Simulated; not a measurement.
# Minibands of GaN/AlN superlattices, part 4 of 7

Aim: gap, minibands and decay constants of GaN/AlN superlattices of several periods. The crystals are GaN zinc blende(001) and AlN zinc blende(001), on a common net of side 3.217 Å (+0.0 % and +3.4 % against typed lattice constants near PBE's). Layer spacings come from each crystal relaxed along the normal on that net, and the joins take bond lengths estimated from both crystals. The stacks are then relaxed. The first steps treat the bulk crystals alone.

PBE DFT, plane waves, PAW files (the session's first sound run).

So far, gap on path (eV): step 3 (the bulk crystal and its band edges, strain 0, crystal GaN zinc blende(001)) 1.54; step 5 (band edges, strain 0.0341, crystal AlN zinc blende(001)) 2.96; step 7 (band edges of the superlattice, atomic layers of each crystal 2×2, k-mesh 8×8×6) 2.57; step 10 (band edges of the superlattice, atomic layers of each crystal 4×4, k-mesh 8×8×4) 2.45.

## Step 11: Minibands and complex bands along the stacking, atomic layers of each crystal 4×4, k-mesh 8×8×4

This step: PBE DFT, plane waves, PAW files; complex bands by layer matching along the plane's normal.

The whole cell is now the period, so open channels are minibands and Im kz is the decay through the stack.

The input, input.yaml:

```yaml
crystal:
  lattice:
    - [3.2173358544, 0.0, 0.0]
    - [0.0, 3.2173358544, 0.0]
    - [0.0, 0.0, 8.7820389469]
  atoms:
    - { symbol: "N", position: [0.5, 0.0, -0.00332582] }
    - { symbol: Ga, position: [0.5, 0.5, 0.1274300291] }
    - { symbol: "N", position: [0.0, 0.5, 0.2571691877] }
    - { symbol: Ga, position: [0.0, 0.0, 0.3869027378] }
    - { symbol: "N", position: [0.5, 0.0, 0.5176498031] }
    - { symbol: Al, position: [0.5, 0.5, 0.6367675433] }
    - { symbol: "N", position: [0.0, 0.5, 0.7571536022] }
    - { symbol: Al, position: [0.0, 0.0, 0.8775434964] }
kpoints:
  mp_grid: { grid: [8, 8, 4] }
scf:
  occupations: { method: fixed }
  max_iter: 120
hamiltonian:
  xc: pbe
output:
  eigenvalues: true
  transmission:
    leads: [[0, 0]]
    kpoints: [[0.0, 0.0], [0.5, 0.0]]
    e_range: [-1.5, 3.95]
    de: 0.08
```

Launch:

```
dft run input.yaml --threads 8 --pin off --max-ram 20480MiB --backend cpu --events-out ev --progress --plain --runs-dir out
```

Numbers of over 12 decimals in the logs are rounded to 6 here.

The program printed:

```text
[...]
Crystal: 8 atoms, lattice volume = 90.905 Å³
Basis set: ecut = 420 eV, 1781 PW (Γ)
Bands: 34, of which v1, the nominal top of the filled ones, is band 26 counted from 1 (25 counted from 0)
Symmetry: 8 space group operations
[...]
k-points: 45 of 256 (time reversal used)
[...]
SCF iter   1: F=—  HF=-10184.175854 eV  |F-HF|=—  |Δ(HF+E_count)|=         —  Δρ=1.32e-3  dr2=5.31e-3  ethr=1.77e-3  ⟨swp⟩=4.7  Hψ=5488  notcnv=0  defer=259
[...]
SCF iter   6: F=-10184.175408 eV  HF=-10184.175408 eV  |F-HF|=8.27e-8  |Δ(HF+E_count)|=   6.64e-8  Δρ=1.28e-5  dr2=8.60e-8  ethr=1.92e-10  ⟨swp⟩=9.3  Hψ=6651  notcnv=0
SCF 1 converged in 6 iterations: F = -10184.175408 eV  dr2 = 8.60e-8
[...]
transmission: 11 of 22 steps passed
transmission: 22 of 22 steps passed
SCF converged after 6 iterations
Free energy (F): -10184.175408 eV
[...]
Internal energy: -10184.175408 eV  (E = F + TS)
E sigma→0 (E₀):  -10184.175408 eV
Fermi energy:    7.950361 eV
[...]
--- Band table (eV; the first three rows and the last of 45) ---
  k-point 0: bands = [... 22 lower, 6.6009, 7.9105, 7.9105, 7.9504, 10.4042, 11.2045, 13.1063, 13.1633, ... 4 higher]
  k-point 1: bands = [... 22 lower, 6.9719, 7.5157, 7.8243, 7.8243, 10.8675, 11.3961, 12.7242, 12.8201, ... 4 higher]
  k-point 2: bands = [... 22 lower, 7.2146, 7.2146, 7.6947, 7.6947, 11.4833, 11.7884, 12.1857, 12.2723, ... 4 higher]
  k-point 44: bands = [... 22 lower, 5.3034, 5.3899, 5.3899, 5.4986, 12.2746, 12.5143, 12.6246, 12.8666, ... 4 higher]
--- Transmission ---
  basis      : 89 plane waves across, 11 finite elements along
  points     : 2, as listed
[...]
crystal 0  : N4Al2Ga2, at the sites [0, 0], period 8.7820 Å: whole cells are its period
[...]
channels       : 0.000000e0 a spin
[...]
slowest decay  : 0.1857 /Å at (0.0000, 0.0000)
```

It took 2.6 s on 8 threads of Arm Neoverse V2, shared host; peak memory 0.58 GiB; 18 s of CPU time.

Numbers from this step:

```
decay constant at the filling level, zone centre          : 0.1857 Å⁻¹
decay constant at the filling level, slowest listed point : 0.1857 Å⁻¹
```

Lower lead, k parallel (0, 0); values up to 1.5 1/Å, a degenerate pair printed once or twice; energies at which all values exceed this have no row. The Im kz of the slowest decaying states by energy, zero at the highest filled level on the SCF mesh:

| energy (eV) | decay 1 (Å⁻¹) | decay 2 (Å⁻¹) | decay 3 (Å⁻¹) | decay 4 (Å⁻¹) |
| --- | --- | --- | --- | --- |
| -1.50 | 0.0638 | 0.793 | - | - |
| -1.26 | 0.0646 | 0.774 | - | - |
| -1.10 | 0.0426 | 0.761 | - | - |
| -0.86 | 0.740 | - | - | - |
| -0.62 | 0.0946 | 0.720 | - | - |
| -0.38 | 0.106 | 0.699 | - | - |
| -0.22 | 0.684 | - | - | - |
| 0.02 | 0.0356 | 0.142 | 0.662 | - |
| 0.26 | 0.117 | 0.300 | 0.639 | 1.48 |
| 0.42 | 0.142 | 0.361 | 0.623 | 1.46 |
| 0.66 | 0.166 | 0.431 | 0.599 | 1.43 |
| 0.90 | 0.180 | 0.486 | 0.573 | 1.40 |
| 1.14 | 0.185 | 0.530 | 0.545 | 1.36 |
| 1.30 | 0.185 | 0.526 | 0.556 | 1.34 |
| 1.54 | 0.179 | 0.495 | 0.589 | 1.31 |
| 1.78 | 0.165 | 0.462 | 0.618 | 1.28 |
| 2.02 | 0.141 | 0.425 | 0.643 | 1.25 |
| 2.18 | 0.117 | 0.399 | 0.658 | 1.23 |
| 2.42 | 0.0433 | 0.354 | 0.679 | 1.19 |
| 2.66 | 0.302 | 0.696 | 1.16 | - |
| 2.82 | 0.259 | 0.707 | 1.14 | - |
| 3.06 | 0.175 | 0.722 | 1.11 | - |
| 3.30 | 0.734 | 1.07 | - | - |
| 3.54 | 0.0145 | 0.746 | 1.04 | - |
| 3.70 | 0.0606 | 0.752 | 1.01 | - |
| 3.94 | 0.0448 | 0.0750 | 0.761 | 0.975 |

Lower lead, k parallel (0, 0). Table of Re kz of states that move upwards by energy, zero at the highest filled level on the SCF mesh:

| energy (eV) | channel 1 (Å⁻¹) | channel 2 (Å⁻¹) | channel 3 (Å⁻¹) |
| --- | --- | --- | --- |
| -1.5000 | -0.0407 | -0.0407 | - |
| -1.2600 | 0.0539 | 0.0539 | - |
| -1.0200 | -0.347 | 0.160 | 0.160 |
| -0.7800 | -0.262 | 0.291 | 0.291 |
| -0.4600 | -0.185 | - | - |
| -0.2200 | -0.279 | -0.279 | -0.120 |
| 0.0200 | - | - | - |
| 0.2600 | - | - | - |
| 0.5000 | - | - | - |
| 0.7400 | - | - | - |
| 0.9800 | - | - | - |
| 1.2200 | - | - | - |
| 1.4600 | - | - | - |
| 1.7800 | - | - | - |
| 2.0200 | - | - | - |
| 2.2600 | - | - | - |
| 2.5000 | 0.0516 | - | - |
| 2.7400 | 0.135 | - | - |
| 2.9800 | 0.193 | - | - |
| 3.2200 | 0.248 | - | - |
| 3.4600 | 0.186 | 0.311 | - |
| 3.7800 | 0.314 | - | - |

Lower lead, k parallel (0.5, 0); values up to 1.5 1/Å, a degenerate pair printed once or twice; energies at which all values exceed this have no row. Table of Im kz of the slowest decaying states by energy, zero at the highest filled level on the SCF mesh:

| energy (eV) | decay 1 (Å⁻¹) | decay 2 (Å⁻¹) | decay 3 (Å⁻¹) | decay 4 (Å⁻¹) |
| --- | --- | --- | --- | --- |
| -1.5000 | 0.0177 | 0.0519 | 0.837 | 0.837 |
| -1.2600 | 0.628 | 0.660 | 1.43 | 1.44 |
| -1.0200 | 0.542 | 0.621 | 1.40 | 1.41 |
| -0.7800 | 0.361 | 0.565 | 1.37 | 1.38 |
| -0.4600 | 0.147 | 0.148 | 0.714 | 0.732 |
| -0.2200 | 0.220 | 0.222 | 0.812 | 0.818 |
| 0.0200 | 0.270 | 0.272 | 0.868 | 0.870 |
| 0.2600 | 0.308 | 0.311 | 0.905 | 0.905 |
| 0.5000 | 0.339 | 0.342 | 0.931 | 0.932 |
| 0.7400 | 0.364 | 0.368 | 0.949 | 0.951 |
| 0.9800 | 0.385 | 0.389 | 0.963 | 0.965 |
| 1.2200 | 0.402 | 0.407 | 0.972 | 0.974 |
| 1.4600 | 0.416 | 0.421 | 0.979 | 0.981 |
| 1.7800 | 0.430 | 0.435 | 0.984 | 0.986 |
| 2.0200 | 0.437 | 0.442 | 0.985 | 0.987 |
| 2.2600 | 0.441 | 0.447 | 0.984 | 0.986 |
| 2.5000 | 0.442 | 0.449 | 0.977 | 0.978 |
| 2.7400 | 0.441 | 0.448 | 0.947 | 0.949 |
| 2.9800 | 0.436 | 0.444 | 0.918 | 0.920 |
| 3.2200 | 0.429 | 0.437 | 0.888 | 0.891 |
| 3.4600 | 0.418 | 0.427 | 0.858 | 0.862 |
| 3.7800 | 0.398 | 0.408 | 0.819 | 0.823 |

At the listed wavevectors the last open channel is at -0.06 eV and the next at +2.50 eV on the grid. At +1.22 eV, the grid energy nearest the filling level (the middle of the gap on the SCF mesh), the slowest state at the listed wavevectors decays with κ = 0.186 Å⁻¹, its amplitude falling by e over 5.4 Å.

## Step 12: Relaxation, stack GaN 6 / AlN 6, atomic layers of each crystal 6×6

This step: PBE DFT, plane waves, PAW files.

System of this step: GaN (6) / AlN (6). The cell holds 12 atoms: 6 N, 3 Ga and 3 Al. Cell: a = 3.217 Å, b = 3.217 Å, c = 13.173 Å, α = 90.0°, β = 90.0°, γ = 90.0°. Regions: 0: GaN, 6 atoms (3 N and 3 Ga); 1: AlN, 6 atoms (3 N and 3 Al). The structure's axis is c.

The stack is relaxed at a fixed cell, since the spacings at the joins were only estimated. The total length stays as laid.

The input, input.yaml:

```yaml
crystal:
  lattice:
    - [3.2173358544, 0.0, 0.0]
    - [0.0, 3.2173358544, 0.0]
    - [0.0, 0.0, 13.1726081129]
  atoms:
    - { symbol: "N", position: [0.5, 0.0, 0.0] }
    - { symbol: Ga, position: [0.5, 0.5, 0.0862946776] }
    - { symbol: "N", position: [0.0, 0.5, 0.1725893551] }
    - { symbol: Ga, position: [0.0, 0.0, 0.2588840327] }
    - { symbol: "N", position: [0.5, 0.0, 0.3451787102] }
    - { symbol: Ga, position: [0.5, 0.5, 0.4314733878] }
    - { symbol: "N", position: [0.0, 0.5, 0.5155084787] }
    - { symbol: Al, position: [0.0, 0.0, 0.5958690727] }
    - { symbol: "N", position: [0.5, 0.0, 0.6762296668] }
    - { symbol: Al, position: [0.5, 0.5, 0.7565902609] }
    - { symbol: "N", position: [0.0, 0.5, 0.8369508549] }
    - { symbol: Al, position: [0.0, 0.0, 0.917311449] }
kpoints:
  mp_grid: { grid: [8, 8, 2] }
scf:
  occupations: { method: fixed }
  max_iter: 120
hamiltonian:
  xc: pbe
output:
  eigenvalues: false
  forces: true
relax:
  f_tol: 0.02
  max_steps: 40
```

The program printed:

```text
[...]
Crystal: 12 atoms, lattice volume = 136.353 Å³
Basis set: ecut = 420 eV, 2685 PW (Γ), exchange–correlation on 48×48×180 points (8 copies of the dense FFT grid, shifted against one another)
Bands: 51, of which v1, the nominal top of the filled ones, is band 39 counted from 1 (38 counted from 0)
Symmetry: 4 space group operations
[...]
k-points: 50 of 128
[...]
- { symbol: Ga, position: [0.0, 0.0, 0.257767] }
    - { symbol: N, position: [0.500000, 0.0, 0.344046] }
    - { symbol: Ga, position: [0.500000, 0.500000, 0.430541] }
    - { symbol: N, position: [0.0, 0.500000, 0.517714] }
    - { symbol: Al, position: [0.0, 0.0, 0.597093] }
    - { symbol: N, position: [0.500000, 0.0, 0.677317] }
    - { symbol: Al, position: [0.500000, 0.500000, 0.757724] }
    - { symbol: N, position: [0.0, 0.500000, 0.838120] }
    - { symbol: Al, position: [0.0, 0.0, 0.918340] }
[...]
[key lines of the parts left out:]
SCF converged after 3 iterations
Free energy (F): -15276.257872 eV
Fermi energy:    7.974291 eV
```

Run time: 7.8 s. Hardware: 8 threads; peak memory 0.68 GiB.

Step by step:

| step | energy less that of the first step (eV) | largest force component (eV/Å) |
| --- | --- | --- |
| 1 | 0.0000 | 0.6019 |
| 2 | -0.0187 | 0.2735 |
| 3 | -0.0228 | 0.0056 |
| 4 | -0.0228 | 0.0052 |

The run keeps the 4 symmetry operations that it works with, so distortions that break them were not tested.

The atoms that moved most (Å):

| atom | dx | dy | dz | length |
| --- | --- | --- | --- | --- |
| N1 | 0.000 | 0.000 | -0.030 | 0.030 |
| N7 | 0.000 | 0.000 | 0.029 | 0.029 |
| Ga2 | 0.000 | 0.000 | -0.017 | 0.017 |
| Al8 | 0.000 | 0.000 | 0.016 | 0.016 |
| N11 | 0.000 | 0.000 | 0.015 | 0.015 |
| Al10 | 0.000 | 0.000 | 0.015 | 0.015 |
| N5 | 0.000 | 0.000 | -0.015 | 0.015 |
| Ga4 | 0.000 | 0.000 | -0.015 | 0.015 |

The relaxed structure:

```xyz
12
Lattice="3.2173 0.0000 0.0000 0.0000 3.2173 0.0000 0.0000 0.0000 13.1726" Properties=species:S:1:pos:R:3 pbc="T T T"
N     1.6087    0.0000   -0.0295
Ga    1.6087    1.6087    1.1193
N     0.0000    1.6087    2.2589
Ga    0.0000    0.0000    3.3955
N     1.6087    0.0000    4.5320
Ga    1.6087    1.6087    5.6713
N     0.0000    1.6087    6.8196
Al    0.0000    0.0000    7.8653
N     1.6087    0.0000    8.9220
Al    1.6087    1.6087    9.9812
N     0.0000    1.6087   11.0402
Al    0.0000    0.0000   12.0969
```

The largest force component on a free atom ends at 0.0052 eV/Å.

## Step 13: Band edges of the superlattice, atomic layers of each crystal 6×6, k-mesh 8×8×2

Another period, with its own band edges.

The input, input.yaml:

```yaml
crystal:
  lattice:
    - [3.2173358544, 0.0, 0.0]
    - [0.0, 3.2173358544, 0.0]
    - [0.0, 0.0, 13.1726081129]
  atoms:
    - { symbol: "N", position: [0.5, 0.0, -0.002240468] }
    - { symbol: Ga, position: [0.5, 0.5, 0.0849751948] }
    - { symbol: "N", position: [0.0, 0.5, 0.1714835022] }
    - { symbol: Ga, position: [0.0, 0.0, 0.2577666845] }
    - { symbol: "N", position: [0.5, 0.0, 0.3440462668] }
    - { symbol: Ga, position: [0.5, 0.5, 0.4305411187] }
    - { symbol: "N", position: [0.0, 0.5, 0.5177141719] }
    - { symbol: Al, position: [0.0, 0.0, 0.5970927651] }
    - { symbol: "N", position: [0.5, 0.0, 0.6773174912] }
    - { symbol: Al, position: [0.5, 0.5, 0.7577238623] }
    - { symbol: "N", position: [0.0, 0.5, 0.8381198047] }
    - { symbol: Al, position: [0.0, 0.0, 0.9183395521] }
kpoints:
  mp_grid: { grid: [8, 8, 2] }
  band_path: { path: [VBM, CBM], npoints: 24 }
scf:
  occupations: { method: fixed }
  max_iter: 120
hamiltonian:
  xc: pbe
output:
  eigenvalues: true
  write_potential: true
  write_density: true
  volumetric_format: npy
```

The program printed:

```text
[...]
Crystal: 12 atoms, lattice volume = 136.353 Å³
Basis set: ecut = 420 eV, 2685 PW (Γ)
Bands: 51, of which v1, the nominal top of the filled ones, is band 39 counted from 1 (38 counted from 0)
Symmetry: 4 space group operations
[...]
k-points: 50 of 128
[...]
--- Band table (eV; the first three rows and the last of 50) ---
  k-point 0: bands = [... 35 lower, 7.2141, 7.9716, 7.9741, 7.9743, 10.3614, 11.1584, 12.2775, 12.3073, ... 8 higher]
  k-point 1: bands = [... 35 lower, 7.4631, 7.4808, 7.9235, 7.9238, 10.8153, 11.3764, 11.5728, 11.7454, ... 8 higher]
  k-point 2: bands = [... 35 lower, 7.3712, 7.5072, 7.7910, 7.9421, 11.0951, 11.6900, 12.5709, 12.7363, ... 8 higher]
  k-point 49: bands = [... 35 lower, 5.6386, 5.6785, 5.6790, 5.6936, 11.7429, 11.7449, 12.0566, 12.0576, ... 8 higher]
[key lines of the parts left out:]
SCF converged after 7 iterations
Free energy (F): -15276.257839 eV
Fermi energy:    7.974317 eV
```

Run time: 27 s. Hardware: 8 threads; peak memory 0.78 GiB; 3.4 min of CPU time.

The searched edges give 2.39 eV, as on the mesh.

For the gap on path, step 7 gave 2.57 eV; this run, with 12 atoms and atomic layers of each crystal 6×6, gives 2.39 eV.

## Step 14: Minibands and complex bands along the stacking, atomic layers of each crystal 6×6, k-mesh 8×8×2

This step: PBE DFT, plane waves, PAW files; complex bands by layer matching along the plane's normal.

The whole cell is now the period, so open channels are minibands and Im kz is the decay through the stack.

input.yaml, as its differences from that of step 13:

```diff
@@ -20,3 +20,2 @@
   mp_grid: { grid: [8, 8, 2] }
-  band_path: { path: [VBM, CBM], npoints: 24 }
 scf:
@@ -28,4 +27,6 @@
   eigenvalues: true
-  write_potential: true
-  write_density: true
-  volumetric_format: npy
+  transmission:
+    leads: [[0, 0]]
+    kpoints: [[0.0, 0.0], [0.5, 0.0]]
+    e_range: [-1.5, 3.89]
+    de: 0.08
```

The program printed:

```text
[...]
Crystal: 12 atoms, lattice volume = 136.353 Å³
Basis set: ecut = 420 eV, 2685 PW (Γ)
Bands: 51, of which v1, the nominal top of the filled ones, is band 39 counted from 1 (38 counted from 0)
Symmetry: 4 space group operations
[...]
k-points: 50 of 128
[...]
k-point 49: bands = [... 35 lower, 5.6386, 5.6785, 5.6790, 5.6936, 11.7429, 11.7449, 12.0566, 12.0576, ... 8 higher]
--- Transmission ---
  basis      : 89 plane waves across, 17 finite elements along
  points     : 2, as listed
[...]
crystal 0  : Al3N6Ga3, at the sites [0, 0], period 13.1726 Å: whole cells are its period
[...]
channels       : 0.000000e0 a spin
[...]
slowest decay  : 0.1872 /Å at (0.0000, 0.0000)
[key lines of the parts left out:]
SCF converged after 7 iterations
Free energy (F): -15276.257839 eV
Fermi energy:    7.974317 eV
```

Run time: 5.6 s. Hardware: 8 threads; peak memory 0.73 GiB.

At the listed wavevectors the last open channel is at -0.06 eV and the next at +2.42 eV on the grid. At +1.22 eV, the grid energy nearest the filling level (the middle of the gap on the SCF mesh), the slowest state at the listed wavevectors decays with κ = 0.187 Å⁻¹, its amplitude falling by e over 5.3 Å.

## Step 15: Relaxation, stack GaN 8 / AlN 8, atomic layers of each crystal 8×8

This step: PBE DFT, plane waves, PAW files.

System of this step: GaN (8) / AlN (8). The cell holds 16 atoms: 8 N, 4 Ga and 4 Al. Cell: a = 3.217 Å, b = 3.217 Å, c = 17.563 Å, α = 90.0°, β = 90.0°, γ = 90.0°. Regions: 0: GaN, 8 atoms (4 N and 4 Ga); 1: AlN, 8 atoms (4 N and 4 Al). The structure's axis is c.

The stack is relaxed at a fixed cell, since the spacings at the joins were only estimated. The total length stays as laid.

The input, input.yaml:

```yaml
crystal:
  lattice:
    - [3.2173358544, 0.0, 0.0]
    - [0.0, 3.2173358544, 0.0]
    - [0.0, 0.0, 17.5631772788]
  atoms:
    - { symbol: "N", position: [0.5, 0.0, 0.0] }
    - { symbol: Ga, position: [0.5, 0.5, 0.0647221144] }
    - { symbol: "N", position: [0.0, 0.5, 0.1294442289] }
    - { symbol: Ga, position: [0.0, 0.0, 0.1941663433] }
    - { symbol: "N", position: [0.5, 0.0, 0.2588884577] }
    - { symbol: Ga, position: [0.5, 0.5, 0.3236105722] }
    - { symbol: "N", position: [0.0, 0.5, 0.3883326866] }
    - { symbol: Ga, position: [0.0, 0.0, 0.453054801] }
    - { symbol: "N", position: [0.5, 0.0, 0.5160821965] }
    - { symbol: Al, position: [0.5, 0.5, 0.5763536723] }
    - { symbol: "N", position: [0.0, 0.5, 0.636625148] }
    - { symbol: Al, position: [0.0, 0.0, 0.6968966237] }
    - { symbol: "N", position: [0.5, 0.0, 0.7571680995] }
    - { symbol: Al, position: [0.5, 0.5, 0.8174395752] }
    - { symbol: "N", position: [0.0, 0.5, 0.877711051] }
    - { symbol: Al, position: [0.0, 0.0, 0.9379825267] }
kpoints:
  mp_grid: { grid: [8, 8, 2] }
scf:
  occupations: { method: fixed }
  max_iter: 120
hamiltonian:
  xc: pbe
output:
  eigenvalues: false
  forces: true
relax:
  f_tol: 0.02
  max_steps: 40
```

The program printed:

```text
[...]
Crystal: 16 atoms, lattice volume = 181.801 Å³
Basis set: ecut = 420 eV, 3539 PW (Γ), exchange–correlation on 48×48×240 points (8 copies of the dense FFT grid, shifted against one another)
Bands: 68, of which v1, the nominal top of the filled ones, is band 52 counted from 1 (51 counted from 0)
Symmetry: 4 space group operations
[...]
k-points: 50 of 128
[...]
- { symbol: Ga, position: [0.0, 0.0, 0.452351] }
    - { symbol: N, position: [0.500000, 0.0, 0.517731] }
    - { symbol: Al, position: [0.500000, 0.500000, 0.577255] }
    - { symbol: N, position: [0.0, 0.500000, 0.637418] }
    - { symbol: Al, position: [0.0, 0.0, 0.697723] }
    - { symbol: N, position: [0.500000, 0.0, 0.758012] }
    - { symbol: Al, position: [0.500000, 0.500000, 0.818303] }
    - { symbol: N, position: [0.0, 0.500000, 0.878615] }
    - { symbol: Al, position: [0.0, 0.0, 0.938790] }
[...]
[key lines of the parts left out:]
SCF converged after 3 iterations
Free energy (F): -20368.340327 eV
Fermi energy:    8.033675 eV
```

Wall time 13 s (8 threads); peak memory 1.1 GiB.

Step by step:

| step | energy less that of the first step (eV) | largest force component (eV/Å) |
| --- | --- | --- |
| 1 | 0.0000 | 0.6014 |
| 2 | -0.0187 | 0.2733 |
| 3 | -0.0228 | 0.0046 |
| 4 | -0.0228 | 0.0047 |

The run keeps the 4 symmetry operations that it works with, so distortions that break them were not tested.

The atoms that moved most (Å):

| atom | dx | dy | dz | length |
| --- | --- | --- | --- | --- |
| N1 | 0.000 | 0.000 | -0.029 | 0.029 |
| N9 | 0.000 | 0.000 | 0.029 | 0.029 |
| Ga2 | 0.000 | 0.000 | -0.018 | 0.018 |
| N15 | 0.000 | 0.000 | 0.016 | 0.016 |
| Al10 | 0.000 | 0.000 | 0.016 | 0.016 |
| Al14 | 0.000 | 0.000 | 0.015 | 0.015 |
| Ga4 | 0.000 | 0.000 | -0.015 | 0.015 |
| N7 | 0.000 | 0.000 | -0.015 | 0.015 |

Final coordinates:

```xyz
16
Lattice="3.2173 0.0000 0.0000 0.0000 3.2173 0.0000 0.0000 0.0000 17.5632" Properties=species:S:1:pos:R:3 pbc="T T T"
N     1.6087    0.0000   -0.0294
Ga    1.6087    1.6087    1.1192
N     0.0000    1.6087    2.2587
Ga    0.0000    0.0000    3.3952
N     1.6087    0.0000    4.5321
Ga    1.6087    1.6087    5.6690
N     0.0000    1.6087    6.8054
Ga    0.0000    0.0000    7.9447
N     1.6087    0.0000    9.0930
Al    1.6087    1.6087   10.1384
N     0.0000    1.6087   11.1951
Al    0.0000    0.0000   12.2542
N     1.6087    0.0000   13.3131
Al    1.6087    1.6087   14.3720
N     0.0000    1.6087   15.4313
Al    0.0000    0.0000   16.4881
```

The largest force component on a free atom ends at 0.0047 eV/Å.

(Part 4 of 7 ends here.)

[Logs are printed without paths, hosts, clocks, repeated set-up lines and the standing remarks that a program may print on its own settings, such as how far it seeks lower states.]

[Hosts, paths, dates, database ids (printed as entryN), source tags and the programs' standing remarks are cut or masked in the printed files.]
